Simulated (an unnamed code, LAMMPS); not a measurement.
# Glassy 85GeO2-15Li2O (mol %) (78 atoms): cost and accuracy of settings, part 3 of 3

One fixed geometry of glassy 85GeO2-15Li2O (mol %) (78 atoms) is solved on a ladder of settings. A setting counts as converged where the r.m.s. difference of forces stays under 1 % of the r.m.s. force.

unnamed code; Kohn-Sham DFT, PBE, PAW (set soft_2), plane waves.

The cell: 22 Ge, 8 Li and 48 O. The quench rate of 100 K/ps is many orders above laboratory rates. The network of bonds at the start is that of the classical potential that made the cell. The Brillouin zone is sampled at Γ only, in a cell whose shortest periodic width is 10 Å.

So far, density (g/cm³): step 9 (what the reference run shows) 3.64.

### Step 10. Structure statistics

These statistics describe the geometry on which the runs were made.

Density 3.64 g/cm³, 14.16 Å³ an atom.

Pair distribution functions g(r), in bins of 0.2 Å:

| r (Å) | total | O-O | O-Ge | O-Li | Ge-Ge | Ge-Li | Li-Li |
| --- | --- | --- | --- | --- | --- | --- | --- |
| 1.60 | 1.09 | 0.00 | 3.14 | 0.00 | 0.00 | 0.00 | 0.00 |
| 1.80 | 3.18 | 0.00 | 9.02 | 0.34 | 0.00 | 0.00 | 0.00 |
| 2.00 | 0.74 | 0.00 | 0.32 | 4.95 | 0.00 | 0.00 | 0.00 |
| 2.20 | 0.12 | 0.00 | 0.00 | 0.95 | 0.00 | 0.00 | 0.00 |
| 2.40 | 0.19 | 0.19 | 0.00 | 0.98 | 0.00 | 0.00 | 0.00 |
| 2.60 | 0.78 | 1.77 | 0.00 | 0.36 | 0.00 | 0.35 | 3.98 |
| 2.80 | 1.46 | 3.48 | 0.05 | 0.29 | 0.00 | 0.93 | 3.38 |
| 3.00 | 1.18 | 2.05 | 0.05 | 1.38 | 0.39 | 2.46 | 3.10 |
| 3.20 | 0.88 | 0.66 | 0.44 | 0.78 | 1.94 | 3.90 | 0.00 |
| 3.40 | 0.92 | 0.56 | 0.47 | 0.59 | 4.16 | 2.38 | 0.00 |
| 3.60 | 0.86 | 0.88 | 0.96 | 0.97 | 0.43 | 0.59 | 0.00 |
| 3.80 | 0.84 | 0.53 | 1.23 | 1.37 | 0.13 | 0.51 | 0.00 |
| 4.00 | 1.09 | 0.67 | 1.70 | 1.00 | 0.79 | 0.94 | 0.87 |
| 4.20 | 1.15 | 0.67 | 1.71 | 1.51 | 1.02 | 0.57 | 0.00 |
| 4.40 | 1.14 | 0.70 | 1.66 | 1.72 | 0.75 | 0.39 | 0.00 |
| 4.60 | 1.06 | 0.72 | 1.56 | 1.01 | 0.86 | 0.69 | 0.67 |
| 4.80 | 0.92 | 0.96 | 0.67 | 1.15 | 1.09 | 1.41 | 0.59 |
| 5.00 | 0.94 | 1.31 | 0.55 | 0.69 | 1.37 | 0.80 | 0.54 |

Bonds by pair of elements; cutoffs follow the first minimum of g(r), held within bounds set by covalent radii, and pairs that aren't listed don't count as bonded:

| pair A-B | cutoff (Å) | bonds | mean length (Å) | spread (Å) | shortest (Å) | B about A | A about B |
| --- | --- | --- | --- | --- | --- | --- | --- |
| O-Ge | 2.27 | 90 | 1.74 | 0.065 | 1.63 | 1.88 | 4.09 |
| O-Li | 2.33 | 23 | 2.02 | 0.118 | 1.84 | 0.479 | 2.88 |

The cutoff for O-Li falls short of the minimum of g(r), so counts run low and odd coordinations can be artefacts.

How many atoms have how many bonded neighbours:

| element | mean | 2 | 3 | 4 | 5 |
| --- | --- | --- | --- | --- | --- |
| Ge | 4.09 | 0 | 0 | 20 | 2 |
| Li | 2.88 | 2 | 5 | 1 | 0 |
| O | 2.35 | 32 | 15 | 1 | 0 |

Oxygen atoms by the number of network formers (Si, P, Ge, B, Al, As, Ga) bound to them:

| network formers bound to O | O atoms | per cent |
| --- | --- | --- |
| 0 | 0 | 0 |
| 1 | 6 | 12.5 |
| 2 | 42 | 87.5 |

Network units: each former by its oxygen neighbours and how many of them bridge to another former:

| former | O neighbours | bridging O | atoms |
| --- | --- | --- | --- |
| Ge | 4 | 2 | 1 |
| Ge | 4 | 3 | 4 |
| Ge | 4 | 4 | 15 |
| Ge | 5 | 5 | 2 |

Rings of the network by King's shortest-path rule, up to 12 atoms, one path for each pair of neighbours; H, halogens, alkali and alkaline-earth atoms are left out, and the last column divides by all other atoms, bonded or not:

| ring size (atoms) | rings | per network atom |
| --- | --- | --- |
| 8 | 4 | 0.057 |
| 10 | 6 | 0.086 |
| 12 | 8 | 0.114 |

First main peaks of g(r), for some of the pairs, lie near 2.8 Å (O-O), 1.7 Å (O-Ge), 2.0 Å (O-Li), 3.3 Å (Ge-Ge) and 3.2 Å (Ge-Li). 88 % of the oxygens bridge two formers (Ge) and 12 % are non-bridging. The commonest Ge unit has 4 oxygens, 4 of them shared with other formers (15 of 22 atoms). Rings of 12 atoms are the most common (44 % of those counted); sizes run from 8 to 12, where the search stops.

The surroundings of Ge18, which bears the longest force, nearest first, numbered as they follow in the input and with coordinates relative to it.

| atom | x | y | z | distance (Å) | bonds | Löwdin charge (e) | Fx | Fy | Fz (eV/Å) |
| --- | --- | --- | --- | --- | --- | --- | --- | --- | --- |
| Ge18 | 0.00 | 0.00 | 0.00 | 0.00 | 4 | 1.66 | -0.26 | 3.83 | -0.14 |
| O36 | -1.07 | -0.87 | -0.89 | 1.64 | 2 | -0.76 | -1.26 | -1.50 | -2.13 |
| O78 | 0.13 | -0.78 | 1.47 | 1.67 | 2 | -0.75 | 1.76 | -1.55 | 1.43 |
| O71 | 1.44 | 0.14 | -0.88 | 1.70 | 2 | -0.78 | 1.12 | -1.36 | -0.25 |
| O68 | -0.68 | 1.65 | 0.24 | 1.80 | 2 | -0.78 | 0.42 | -0.10 | 0.31 |
| Ge15 | -0.91 | -0.94 | 2.82 | 3.11 | 4 | 1.65 | -0.46 | -1.41 | 0.67 |
| Li27 | 2.46 | -2.01 | -0.42 | 3.20 | 2 | 0.82 | -0.31 | -0.12 | -0.11 |
| Ge20 | -2.59 | -1.55 | -1.36 | 3.31 | 5 | 1.60 | 0.26 | 1.90 | 0.95 |
| Ge21 | 2.72 | 0.86 | -1.84 | 3.40 | 4 | 1.63 | -1.59 | 2.15 | 0.31 |
| O44 | -1.54 | 0.62 | 2.97 | 3.41 | 2 | -0.76 | -0.53 | 1.57 | -1.19 |
| Li30 | 1.35 | 2.50 | 1.93 | 3.43 | 3 | 0.81 | 0.72 | -0.28 | -0.38 |
| O64 | 2.77 | 1.23 | 1.71 | 3.48 | 2 | -0.94 | -1.72 | 0.69 | -0.07 |
| Ge13 | -1.28 | 3.25 | 0.55 | 3.53 | 4 | 1.55 | 0.94 | 1.20 | -0.82 |
| O51 | 1.44 | -2.85 | -1.70 | 3.62 | 3 | -1.00 | 1.29 | 2.41 | -0.62 |
| O41 | -3.54 | 0.07 | -0.96 | 3.67 | 2 | -0.81 | 2.02 | -1.74 | -0.60 |
| O37 | 2.08 | 2.48 | -1.92 | 3.76 | 2 | -0.77 | -0.67 | 0.24 | 0.59 |

The column of bonds counts only the pairs O-Ge within 2.27 Å, O-Li within 2.33 Å; other neighbours, such as metal atoms beside each other in a compound, aren't counted, and periodic images can show an atom twice.

### Step 11. Results

```
free energy per atom                             : -1581.5489 eV/atom
pressure                                         : 8.118 GPa
r.m.s. force component                           : 1.149 eV/Å
gap (highest filled to lowest empty level) : 0.8367 eV
wall time of the 5 DFT runs                      : 4.2 min
```

In words: No finished run tests a higher cutoff or a denser k-mesh on its own, so convergence there is open. Of the numerical variants, cutoff 350 eV (1.4 %) and cutoff 250 eV (20 %) lie over 1 %. Among the changes of functional, dispersion, potentials or spin set against this reference, functional LDA moves the forces most, by 206 meV/Å r.m.s. (18 %).

Filled and empty levels are parted by 0.837 eV (at Γ alone); a semilocal functional tends to put such gaps too low. In a disordered cell it changes from sample to sample, and tail or defect levels can set it. 88 % of the oxygens bridge two formers (Ge) and 12 % are non-bridging.

**Limits.** The force components of 1.1 eV/Å r.m.s. reflect the temperature of the frame as well as the gap between the generating potential and DFT. The stress is far from hydrostatic: its diagonal is 6.7, 7.4, 10.2 GPa, compression counted positive. The classical run held zero pressure, yet DFT finds 8.1 GPa in this frame, which points to a density or bond lengths far off those of this functional.

Measured cost of this study's runs, whether or not they are used above (Li4Ge11O24, 78 atoms), on shared hosts:

| program | run | level | k-mesh | cutoff | hardware | wall time |
| --- | --- | --- | --- | --- | --- | --- |
| unnamed code | SCF and DOS | PBE | 1×1×1 | 420 eV | 4 threads of Arm Neoverse N1 | 38 s |
| unnamed code | SCF and DOS | r2SCAN | 1×1×1 | 500 eV | 4 threads of Arm Neoverse N1 | 2.1 min |
| unnamed code | SCF and DOS | PBE | 1×1×1 | 350 eV | 4 threads of Arm Neoverse N1 | 34 s |
| unnamed code | SCF and DOS | LDA | 1×1×1 | 420 eV | 4 threads of Arm Neoverse N1 | 35 s |
| unnamed code | SCF and DOS (altered settings) | PBE | 1×1×1 | 250 eV | 4 threads of Arm Neoverse N1 | 18 s |

[Logs are printed without paths, hosts, clocks, repeated set-up lines and the standing remarks that a program may print on its own settings, such as how far it seeks lower states.]

[Hosts, paths, dates, database ids (printed as entryN), source tags and the programs' standing remarks are cut or masked in the printed files.]
